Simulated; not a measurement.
Entries from a set of simulations; values are calculated unless marked as measured.

**Cr(110) / 5.5 Å vacuum / V(110): current against voltage**

The cell holds 23 atoms: 12 Cr and 11 V. Its edges and angles: a = 2.498 Å, b = 2.498 Å, c = 65.489 Å, α = 90.0°, β = 90.0°, γ = 109.5°. It derives from Cr and V. Regions: left lead, 12 atoms (12 Cr); right lead, 11 atoms (11 V). Vacuum lies along c.

```yaml
method: plane-wave DFT, PBE, PAW files; density and current solved under bias between two reservoirs (Landauer), atoms on ideal sites; PAW set soft_1 (and 1 further level or step)
program: unnamed code
settings_of_one_run: cutoff 420 eV, 8×8×1 k-mesh, Fermi-Dirac occupations, smearing width 0.1 eV, left face Cr(110), right face V(110), gap width 5.5 A, plane to plane, PAW set soft 1
cost: 1 run, 19 min in all on 4 threads of Intel Xeon Platinum 8375C at 2.90GHz (Ice Lake), shared host (the runs of this entry)
notes: This run has no spin polarisation, although Cr and V can carry a moment. The program’s warnings: xc potential rough in thin density. The current falls between 0.3 and 0.6 V, a negative differential conductance; with so few voltages its onset is rough. The runs have no spin polarisation, although Cr can order magnetically, which would change the channels. 1 further run is left out: refused by the program, or repeats without effect or without named leads.
conductance_at_0_v: 9.4e13 S/m²
current_density_at_minus_0p6_v: -7.14e13 A/m²
current_density_at_minus_0p3_v: -3.41e13 A/m²
current_density_at_0p3_v: 1.55e13 A/m²
current_density_at_0p6_v: 1.01e13 A/m²
voltage_drop_at_0p6_v: 0.585 V
```

The junction passes 1.0e13 A/m² at 0.6 V and has a conductance of 9.4e13 S/m² at 0 V. With 0.071 G0 per surface cell the junction lies between tunnelling and contact.

[Logs are printed without paths, hosts, clocks, repeated set-up lines and the standing remarks that a program may print on its own settings, such as how far it seeks lower states.]

[Hosts, paths, dates, database ids (printed as entryN), source tags and the programs' standing remarks are cut or masked in the printed files.]
